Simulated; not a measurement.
## 1T-MgF2 monolayer in a perpendicular field

What dipole does a perpendicular field induce in the 1T-MgF2 monolayer, and does the gap follow? A positive field points along +c.

Program: an electronic-structure code. Level of theory: plane-wave DFT, PBE-D3(BJ), built-in PAW. Results are calculated unless marked as measured.

### 1. Set-up

The cell holds 3 atoms: 2 F and 1 Mg. Its edges and angles: a = 3.100 Å, b = 3.100 Å, c = 34.589 Å, α = 90.0°, β = 90.0°, γ = 120.0°. Vacuum lies along c.

### 2. Relaxation

The starting cell is a guess, so the in-plane lattice and the atoms are relaxed first, with the slab cut off from its images along the normal.

The input, input.yaml:

```yaml
crystal:
  lattice:
    - [3.1, 0.0, 0.0]
    - [-1.55, 2.6846787517, 0.0]
    - [0.0, 0.0, 34.5888543835]
  atoms:
    - { symbol: F, position: [0.6666666667, 0.3333333333, 0.4741411733] }
    - { symbol: Mg, position: [0.0, 0.0, 0.5] }
    - { symbol: F, position: [0.3333333333, 0.6666666667, 0.5258588267] }
  periodic: [true, true, false]
kpoints:
  mp_grid: { grid: [12, 12, 1] }
hamiltonian:
  xc: pbe
  dispersion: d3bj
scf:
  occupations: { method: fermi_dirac, width: 0.05 }
  convergence: { dr2_threshold: 1.0e-09 }
relax:
  f_tol: 0.004
  max_steps: 90
  cell: {}
output:
  write_potential: true
  write_density: true
  volumetric_format: npy
```

On the command line:

```sh
$ dft run input.yaml --threads 2 --pin off --max-ram 3072MiB --backend cpu --events-out ev --progress --plain --runs-dir out
```

Numbers of over 12 decimals in the logs are rounded to 6 here.

The log of the run:

```text
Warning: relax.cell: scf.convergence.dr2_threshold = 1e-9 eV is looser than the 2.15862920333e-10 eV advised for a relaxation that steers and ends on the stress (1e-10 eV for each atom of the cell: 3, times the square of relax.cell.stress_2d_tol = 0.05 N/m over 11.8 Å (the atoms' height at the walk's start and 5 Å past either face), 4.241e-2 GPa, over a crystal's default 0.05). What an SCF threshold leaves in a stress goes as its square root, and in the free energy as the threshold itself, and one threshold admits the most on a small cell: [figures from the program's tests cut] Set scf.convergence.dr2_threshold to 2.15862920333e-10 eV or tighter. [rest of the remark cut]
Engine: dft, x86_64-unknown-linux-gnu
Pseudopotentials: kind: paw
Pseudopotential: F, paw, valence charge 7, recommended cutoff 420 eV (normal), F.paw
Pseudopotential: Mg, paw, valence charge 10, recommended cutoff 420 eV (normal), Mg.paw
Functional definition: PBE
  parameter kappa = 0.804
  parameter beta = 0.066725
  exchange = pbe_x(kappa = kappa, mu = beta*pi^2/3)
  correlation = pbe_c(beta = beta)
Crystal: 3 atoms, lattice volume = 287.866 Å³
Basis set: ecut = 420 eV, 5587 PW (Γ), exchange–correlation on 48×48×480 points (8 copies of the dense FFT grid, shifted against one another)
Bands: 16, of which v1, the nominal top of the filled ones, is band 12 counted from 1 (11 counted from 0)
Symmetry: 12 space group operations
Space group: P-3m1 (ITA 164), of the structure as read, at distance tolerance 6.6e-5 Å
k-points: 19 of 144
Non-local potential: F, projectors of the file, l = 0: 2, l = 1: 2, l = 2: 1
Non-local potential: Mg, projectors of the file, l = 0: 3, l = 1: 2, l = 2: 1
PAW form: soft (Blöchl's): semilocal exchange-correlation on the pseudo side does not see the compensation charge
PAW one-centre angular grid: F, 110 points (default); XC on 64 Gauss nodes
PAW one-centre angular grid: Mg, 110 points (default); XC on 64 Gauss nodes
Initial density: superposition of atomic densities (neutral atoms: chi_scale 0, normalization atom), corrected by the library's trained network
Initial wavefunctions: pseudopotential atomic-orbital guess
Functional: x = pbe(κ = 0.804, μ = 0.219515), c = pbe(β = 0.066725)
SCF iter   1: F=—  HF=-3545.455621 eV  |F-HF|=—  |Δ(HF+E_count)|=         —  Δρ=5.52e-4  dr2=1.62e-3  ethr=1.77e-3  ⟨swp⟩=8.4  Hψ=2025  notcnv=0
preconditioner: auto → Resta (q_TF=auto, 1.803 Å⁻¹)  ε∞=1.3  [insulator: Δε(μ)=7.483 eV  Ē_g=17.444 eV  σ=0.050 eV  W_gap=1.00  n_scr=18 (ndim 8)  ℏωp=8.8 eV  f_vac=0.861  D(μ)=0.00/eV (n_scr^D=0)  ε∞_Penn≈1.3  vacuum switching on, ρ_ref=2.2e-2 e/Å³]
SCF iter   2: F=—  HF=-3545.455666 eV  |F-HF|=—  |Δ(HF+E_count)|=   4.49e-5  Δρ=2.21e-4  dr2=2.48e-4  ethr=6.75e-6  ⟨swp⟩=4.2  Hψ=954  notcnv=0
SCF iter   3: F=—  HF=-3545.455612 eV  |F-HF|=—  |Δ(HF+E_count)|=   5.44e-5  Δρ=6.71e-5  dr2=1.26e-5  ethr=1.03e-6  ⟨swp⟩=2.2  Hψ=499  notcnv=0
SCF iter   4: F=—  HF=-3545.455628 eV  |F-HF|=—  |Δ(HF+E_count)|=   1.64e-5  Δρ=5.83e-5  dr2=5.22e-6  ethr=5.26e-8  ⟨swp⟩=3.0  Hψ=603  notcnv=0
SCF iter   5: F=—  HF=-3545.455628 eV  |F-HF|=—  |Δ(HF+E_count)|=   1.62e-7  Δρ=5.73e-6  dr2=4.13e-8  ethr=2.18e-8  ⟨swp⟩=2.3  Hψ=493  notcnv=0
SCF iter   6: F=—  HF=-3545.455656 eV  |F-HF|=—  |Δ(HF+E_count)|=   2.78e-5  Δρ=1.29e-6  dr2=1.91e-9  ethr=1.72e-10  ⟨swp⟩=3.2  Hψ=644  notcnv=0
SCF iter   7: F=-3545.455656 eV  HF=-3545.455656 eV  |F-HF|=3.32e-10  |Δ(HF+E_count)|=   1.68e-8  Δρ=5.30e-7  dr2=3.29e-10  ethr=4.17e-12  ⟨swp⟩=10.6  Hψ=2057  notcnv=0
SCF 1 converged in 7 iterations: F = -3545.455656 eV  dr2 = 3.29e-10
  greatest PAW one-centre occupation: 1.000 electrons in one spin orbital (limit 2), on the Mg atom at site 1 (counted from 0), in its partial waves of l = 0
relax step   1: F+E_penalty+E_count = -3545.45565566 eV  Δ(F+E_penalty+E_count) = +0.000e0 eV  max|allowed force component| = 5.291e-1 eV/Å  Δτ_max = 0.0000 Å  P = +1.092 N/m  Ω = 287.866 Å³  fix = [c, alpha, beta]  reactions: c +0.000 N/m  (7 SCF iters, accepted)
Crystal: 3 atoms, lattice volume = 285.503 Å³
Basis set: ecut = 420 eV, 5551 PW (Γ), exchange–correlation on 48×48×480 points (8 copies of the dense FFT grid, shifted against one another)
Initial density: handed on by an earlier stage of this run
Initial wavefunctions: those handed on with the density
iter 1 solved again at ethr=3.53e-5 eV; its pass at ethr=3.10e-3 eV (dr2=8.47e-3 eV) is discarded
SCF iter   1: F=—  HF=-3545.482679 eV  |F-HF|=—  |Δ(HF+E_count)|=         —  Δρ=1.50e-3  dr2=8.61e-3  ethr=3.53e-5  ⟨swp⟩=2.5  Hψ=2096  notcnv=0
preconditioner: auto → Resta (q_TF=auto, 1.806 Å⁻¹)  ε∞=1.3  [insulator: Δε(μ)=7.511 eV  Ē_g=17.563 eV  σ=0.050 eV  W_gap=1.00  n_scr=18 (ndim 8)  ℏωp=8.8 eV  f_vac=0.860  D(μ)=0.00/eV (n_scr^D=0)  ε∞_Penn≈1.3  vacuum switching on, ρ_ref=2.2e-2 e/Å³]
SCF iter   2: F=—  HF=-3545.479046 eV  |F-HF|=—  |Δ(HF+E_count)|=   3.63e-3  Δρ=4.81e-4  dr2=6.67e-4  ethr=3.53e-5  ⟨swp⟩=2.3  Hψ=481  notcnv=0
SCF iter   3: F=—  HF=-3545.478804 eV  |F-HF|=—  |Δ(HF+E_count)|=   2.42e-4  Δρ=1.65e-4  dr2=2.70e-5  ethr=2.78e-6  ⟨swp⟩=2.9  Hψ=501  notcnv=0
SCF iter   4: F=—  HF=-3545.478793 eV  |F-HF|=—  |Δ(HF+E_count)|=   1.15e-5  Δρ=6.03e-5  dr2=3.97e-6  ethr=1.13e-7  ⟨swp⟩=2.6  Hψ=519  notcnv=0
SCF iter   5: F=—  HF=-3545.478793 eV  |F-HF|=—  |Δ(HF+E_count)|=   3.48e-7  Δρ=1.94e-5  dr2=3.49e-7  ethr=1.66e-8  ⟨swp⟩=2.7  Hψ=529  notcnv=0
SCF iter   6: F=—  HF=-3545.478822 eV  |F-HF|=—  |Δ(HF+E_count)|=   2.97e-5  Δρ=3.42e-6  dr2=1.06e-8  ethr=1.45e-9  ⟨swp⟩=2.8  Hψ=560  notcnv=0
SCF iter   7: F=-3545.478822 eV  HF=-3545.478822 eV  |F-HF|=1.86e-10  |Δ(HF+E_count)|=   3.05e-8  Δρ=3.25e-7  dr2=1.81e-10  ethr=4.17e-12  ⟨swp⟩=10.5  Hψ=2078  notcnv=0
SCF 2 converged in 7 iterations: F = -3545.478822 eV  dr2 = 1.81e-10
relax step   2: F+E_penalty+E_count = -3545.47882235 eV  Δ(F+E_penalty+E_count) = -2.317e-2 eV  max|allowed force component| = 2.064e-1 eV/Å  Δτ_max = 0.0351 Å  P = +0.698 N/m  Ω = 285.503 Å³  energy of the carried Pulay correction = +1.181e-3 eV  fix = [c, alpha, beta]  reactions: c +0.000 N/m  (7 SCF iters, accepted)
Crystal: 3 atoms, lattice volume = 285.490 Å³
iter 1 solved again at ethr=1.11e-5 eV; its pass at ethr=3.10e-3 eV (dr2=2.67e-3 eV) is discarded
SCF iter   1: F=—  HF=-3545.484017 eV  |F-HF|=—  |Δ(HF+E_count)|=         —  Δρ=8.50e-4  dr2=2.63e-3  ethr=1.11e-5  ⟨swp⟩=2.7  Hψ=1835  notcnv=0
preconditioner: auto → Resta (q_TF=auto, 1.806 Å⁻¹)  ε∞=1.2  [insulator: Δε(μ)=7.511 eV  Ē_g=17.618 eV  σ=0.050 eV  W_gap=1.00  n_scr=18 (ndim 8)  ℏωp=8.8 eV  f_vac=0.860  D(μ)=0.00/eV (n_scr^D=0)  ε∞_Penn≈1.2  vacuum switching on, ρ_ref=2.3e-2 e/Å³]
SCF iter   2: F=—  HF=-3545.482896 eV  |F-HF|=—  |Δ(HF+E_count)|=   1.12e-3  Δρ=2.52e-4  dr2=1.89e-4  ethr=1.10e-5  ⟨swp⟩=2.2  Hψ=474  notcnv=0
SCF iter   3: F=—  HF=-3545.482821 eV  |F-HF|=—  |Δ(HF+E_count)|=   7.45e-5  Δρ=1.28e-4  dr2=2.11e-5  ethr=7.87e-7  ⟨swp⟩=2.9  Hψ=534  notcnv=0
SCF iter   4: F=—  HF=-3545.482811 eV  |F-HF|=—  |Δ(HF+E_count)|=   1.04e-5  Δρ=3.75e-5  dr2=8.28e-7  ethr=8.79e-8  ⟨swp⟩=2.2  Hψ=458  notcnv=0
SCF iter   5: F=—  HF=-3545.482837 eV  |F-HF|=—  |Δ(HF+E_count)|=   2.62e-5  Δρ=4.05e-6  dr2=2.37e-8  ethr=3.45e-9  ⟨swp⟩=2.7  Hψ=584  notcnv=0
SCF iter   6: F=-3545.482837 eV  HF=-3545.482837 eV  |F-HF|=5.66e-10  |Δ(HF+E_count)|=   2.90e-8  Δρ=4.54e-7  dr2=2.91e-10  ethr=4.17e-12  ⟨swp⟩=8.7  Hψ=2276  notcnv=0
SCF 3 converged in 6 iterations: F = -3545.482837 eV  dr2 = 2.91e-10
relax step   3: F+E_penalty+E_count = -3545.48283718 eV  Δ(F+E_penalty+E_count) = -4.015e-3 eV  max|allowed force component| = 1.939e-2 eV/Å  Δτ_max = 0.0179 Å  P = +0.277 N/m  Ω = 285.490 Å³  energy of the carried Pulay correction = +1.187e-3 eV  fix = [c, alpha, beta]  reactions: c +0.000 N/m  (6 SCF iters, accepted)
[...]
relax step   4: F+E_penalty+E_count = -3545.48260613 eV  Δ(F+E_penalty+E_count) = +2.311e-4 eV  max|allowed force component| = 1.528e-3 eV/Å  Δτ_max = 0.0002 Å  P = +0.052 N/m  Ω = 286.606 Å³  energy of the carried Pulay correction = +6.282e-4 eV  fix = [c, alpha, beta]  reactions: c +0.000 N/m  (6 SCF iters, accepted)
[...]
relax step   5: F+E_penalty+E_count = -3545.48246693 eV  Δ(F+E_penalty+E_count) = +1.392e-4 eV  max|allowed force component| = 7.583e-5 eV/Å  Δτ_max = 0.0008 Å  P = +0.006 N/m  Ω = 286.920 Å³  energy of the carried Pulay correction = +4.714e-4 eV  fix = [c, alpha, beta]  reactions: c +0.000 N/m  (5 SCF iters, accepted)
Initial wavefunctions: pseudopotential atomic-orbital guess (no wavefunctions were taken with the density)
iter 1 solved again at ethr=6.75e-8 eV; its pass at ethr=3.10e-3 eV (dr2=1.62e-5 eV) is discarded
SCF iter   1: F=—  HF=-3545.481983 eV  |F-HF|=—  |Δ(HF+E_count)|=         —  Δρ=1.33e-5  dr2=7.01e-8  ethr=6.75e-8  ⟨swp⟩=6.3  Hψ=3584  notcnv=0
preconditioner: auto → Resta (q_TF=auto, 1.804 Å⁻¹)  ε∞=1.2  [insulator: Δε(μ)=7.501 eV  Ē_g=17.662 eV  σ=0.050 eV  W_gap=1.00  n_scr=18 (ndim 8)  ℏωp=8.8 eV  f_vac=0.860  D(μ)=0.00/eV (n_scr^D=0)  ε∞_Penn≈1.2  vacuum switching on, ρ_ref=2.3e-2 e/Å³]
SCF iter   2: F=—  HF=-3545.482004 eV  |F-HF|=—  |Δ(HF+E_count)|=   2.09e-5  Δρ=5.78e-6  dr2=1.71e-8  ethr=2.92e-10  ⟨swp⟩=3.3  Hψ=674  notcnv=0
SCF iter   3: F=—  HF=-3545.482004 eV  |F-HF|=—  |Δ(HF+E_count)|=   1.74e-8  Δρ=2.29e-6  dr2=3.32e-9  ethr=7.11e-11  ⟨swp⟩=2.3  Hψ=462  notcnv=0
SCF iter   4: F=-3545.482004 eV  HF=-3545.482004 eV  |F-HF|=5.00e-11  |Δ(HF+E_count)|=   1.13e-9  Δρ=2.89e-7  dr2=8.54e-11  ethr=4.17e-12  ⟨swp⟩=15.9  Hψ=2502  notcnv=0
SCF 6 converged in 4 iterations: F = -3545.482004 eV  dr2 = 8.54e-11
relax step   6: F+E_penalty+E_count = -3545.48200383 eV  Δ(F+E_penalty+E_count) = +4.631e-4 eV  max|allowed force component| = 1.123e-4 eV/Å  Δτ_max = 0.0000 Å  P = -0.008 N/m  Ω = 286.920 Å³  fix = [c, alpha, beta]  reactions: c -0.000 N/m  stress off target by 8.05e-3 N/m on what of the cell is left free  SCF on the basis re-selected at this cell (its energy is not comparable with the rows above)  (4 SCF iters)
basis re-selected at this cell: Δ(F+E_penalty+E_count) = +4.631e-4 eV, ΔP = -0.014 N/m vs the last step (what re-selecting the basis moved, of the pressure what is left beyond the Pulay correction that the steps carried, after the strain that the cell walked since its last selection, with what the two solves' SCF thresholds leave and, on support functions, any second-order correction that the steps lacked; it is no m [...]
WARN: The input density's exchange-correlation potential varies sharply where the density is thin. Do not read a vacuum level from v_tot or v_xc, or from such a field of the output density. On a cell that repeats whose density bears no net charge and no dipole along the vacuum's axis use v_es (v_loc + v_h of the components); under efield.dipole_correction with no amplitude use v_es + v_field, which holds any external [...]
SCF converged after 4 iterations
Free energy (F): -3545.482004 eV
Harris-Foulkes:  -3545.482004 eV  (|F-HF|=5.00e-11)
Internal energy: -3545.482004 eV  (E = F + TS)
E sigma→0 (E₀):  -3545.482004 eV
Fermi energy:    -5.936144 eV
--- Per-component energies (eV) ---
  E_band       = -694.263307
  E_kinetic    = 492.617384
  E_local      = -50925.750226  (includes V_loc(G=0)·N_el)
  E_nonlocal   = 241.653492
  E_hartree    = 24950.716882
  E_xc         = -190.161413
  E_vxc        = -243.976302  (∫ρ·V_xc dr)
  E_paw        = -693.711151  (= ΣΔE_a)
  E_vpaw       = -160.245573  (= ΣTr[D̂ρ^β])
  E_aug_tail   = 0.004182  (compensation charges beyond the density's cutoff)
  E_ewald      = 22579.389603
  E_disp       = -0.240757  (pairwise vdW)
  E_smearing   = -0.000000  (= −TS)
  E_closure    = -0.000000  (closes the sum)
  Σ components = -3545.482004   (vs F -3545.482004, Δ=0.00e0)
--- Forces (eV/Å), atoms counted from 1 ---
  atom   1  F      0.00000000     0.00000000     0.00011233
  atom   2  Mg     0.00000000     0.00000000     0.00000000
  atom   3  F      0.00000000    -0.00000000    -0.00011233
  max |Σ_I F_I| component: 0.00e0 eV/Å
--- 2D stress c σ (N/m, compression-positive) ---
       -0.008054       0.000000      -0.000000
        0.000000      -0.008054       0.000000
       -0.000000       0.000000      -0.000000
  P = ½ c Tr σ = -0.0081 N/m
--- Band table (eV; the first three rows and the last of 19) ---
  k-point 0: bands = [... 8 lower, -10.7978, -10.1610, -10.1610, -10.0184, -2.2794, -0.7562 (-0.7562°), 0.0514, 0.1735]
  k-point 1: bands = [... 8 lower, -10.8226, -10.2663, -10.1740, -9.9376, -2.0455, -0.6152 (-0.6152°), 0.1991, 0.3194]
  k-point 2: bands = [... 8 lower, -10.8888, -10.4849, -10.2102, -9.8257, -1.4073 (-1.4073°), -0.1977 (-0.1977°), 0.6406, 0.7559]
  k-point 18: bands = [... 8 lower, -11.9348, -10.8288, -10.0454, -10.0454, 3.8588, 4.3835, 4.3835, 4.6918]
  ° read free of the cell's end (the report's vacuum.weakly_bound_levels)
--- Relaxed structure (5 steps of the walk, 5 accepted, 1 SCFs on fresh bases) ---
  F+E_penalty+E_count = -3545.48200383 eV   max|allowed force component| = 1.123e-4 eV/Å   (the final SCF, on the basis selected at the relaxed cell)
  cell:  # Å, volume = 286.9201 Å³
    - [3.094903, 0, 0]
    - [-1.547452, 2.680265, 0]
    - [0, 0, 34.5888543835]
  atoms:
    - { symbol: F, position: [0.666667, 0.333333, 0.472638] }
    - { symbol: Mg, position: [0, 0, 0.500000] }
    - { symbol: F, position: [0.333333, 0.666667, 0.527362] }
```

Run time: 5.6 s. Hardware: 2 threads of AMD EPYC 9R45, shared host; peak memory 0.58 GiB.

The steps of the relaxation:

```
step  energy less that of the first step (eV)  largest force component (eV/Å)  volume (Å³)
   1                                   0.0000                          0.5291       287.87
   2                                  -0.0232                          0.2064       285.50
   3                                  -0.0272                          0.0194       285.49
   4                                  -0.0269                          0.0015       286.61
   5                                  -0.0268                          0.0001       286.92
  6*                                  -0.0263                          0.0001       286.92
```

Relaxation steps marked * repeat the geometry before them on a plane-wave basis chosen anew for their cell, so energy and pressure can jump there.

The run keeps the 12 symmetry operations that it works with, so distortions that break them were not tested.

```
cell as run  before  after  change
      a (Å)   3.100  3.095  -0.2 %
      b (Å)   3.100  3.095  -0.2 %
```

The atoms that moved most (Å, along periodic axes as changes of fractional coordinates times the final cell, across vacuum about the mean position):

```
atom     dx     dy      dz  length
  F1  0.000  0.000  -0.052   0.052
  F3  0.000  0.000   0.052   0.052
```

The relaxed structure:

```xyz
3
Lattice="3.0949 0.0000 0.0000 -1.5475 2.6803 0.0000 0.0000 0.0000 34.5889" Properties=species:S:1:pos:R:3
F     1.5475    0.8934   16.3480
Mg    0.0000    0.0000   17.2944
F     0.0000    1.7868   18.2408
```

Numbers from this step:

```yaml
gap_on_the_k_mesh: 7.501 eV
```

The lattice constant a goes from 3.100 to 3.095 Å.

(Part 1 of 3 ends here.)

[Logs are printed without paths, hosts, clocks, repeated set-up lines and the standing remarks that a program may print on its own settings, such as how far it seeks lower states.]

[Hosts, paths, dates, database ids (printed as entryN), source tags and the programs' standing remarks are cut or masked in the printed files.]

[Maps of the electrostatic potential energy from the program leave out the sawtooth potential of an applied field or a dipole correction, so their vacuum need not be flat; planar profiles and work functions include it.]
